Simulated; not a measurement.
Entries from a set of simulations; values are calculated unless marked as measured. Some values are withheld and marked by numbers in brackets.

```cif
data_k3naibr3
_symmetry_space_group_name_H-M 'P4/mmm'
_symmetry_Int_Tables_number 123
_cell_length_a 4.5973
_cell_length_b 4.5973
_cell_length_c 13.1492
_cell_angle_alpha 90.000
_cell_angle_beta 90.000
_cell_angle_gamma 90.000
_cell_volume 277.92
loop_
_atom_site_label
_atom_site_type_symbol
_atom_site_symmetry_multiplicity
_atom_site_Wyckoff_symbol
_atom_site_fract_x
_atom_site_fract_y
_atom_site_fract_z
_atom_site_occupancy
Br1 Br 2 h 0.50000 0.50000 0.74401 1
Br2 Br 1 a 0.00000 0.00000 0.00000 1
I1 I 1 b 0.00000 0.00000 0.50000 1
K1 K 2 g 0.00000 0.00000 0.75487 1
K2 K 1 c 0.50000 0.50000 0.00000 1
Na1 Na 1 d 0.50000 0.50000 0.50000 1
_calc_subject '(KBr)3(NaI)1 [001] superlattice, started as rocksalt type: phonons and vibrational spectra'
_calc_method 'DFT PBEsol, scalar-relativistic, plane waves, PAW'
_calc_program 'unnamed code'
_calc_settings_of_one_run 'cutoff 420 eV, 4×4×2 k-mesh, fixed occupations'
_calc_cost '1 run, 3.7 min in all on 8 threads of Arm Neoverse V2, shared host (the runs of this entry)'
_calc_notes 'The structure was built from a prototype and need not be the compound’s stable phase. The program’s warnings: field response mesh resolution. With the field response the log warns that the k mesh is coarse for the force constants too, so the frequencies may not be converged. Spin-orbit coupling is left out, which can matter for the heavy elements here. The starting cell was built on a prototype and not taken from a measurement, so the phase need not exist. These are harmonic frequencies at zero temperature: anharmonic shifts, linewidths and thermal expansion are left out.'
_calc_space_group_within_0p01_a 'P4/mmm'
_calc_volume_per_atom '34.7 Å³'
_calc_gap_on_the_k_mesh '3.84 eV'
_calc_highest_optical_mode_at_the_zone_centre_no_lo_to_term '[1]'
_calc_top_of_the_zone_centre_spectrum_with_the_field '[2]'
_calc_lowest_optical_zone_centre_mode '26.8 cm⁻¹'
_calc_mean_high_frequency_dielectric_constant '2.80'
_calc_mean_static_dielectric_constant '7.05'
_calc_largest_born_charge_third_of_the_trace '1.18 e'
_calc_imaginary_modes_at_gamma_the_only_wavevector_solved 'none'
```

**Question.** What are the withheld values?

[1] highest optical mode at the zone centre (no LO-TO term) ((KBr)3(NaI)1 [001] superlattice, started as rocksalt type): 143 cm⁻¹. Without the field, the optical modes at Γ span 27 to 143 cm⁻¹.
[2] top of the zone-centre spectrum with the field ((KBr)3(NaI)1 [001] superlattice, started as rocksalt type): 164 cm⁻¹. With the macroscopic field of the longitudinal modes the top of the zone-centre spectrum lies at 164 cm⁻¹, against 143 cm⁻¹ without it.

[Logs are printed without paths, hosts, clocks, repeated set-up lines and the standing remarks that a program may print on its own settings, such as how far it seeks lower states.]

[Hosts, paths, dates, database ids (printed as entryN), source tags and the programs' standing remarks are cut or masked in the printed files.]
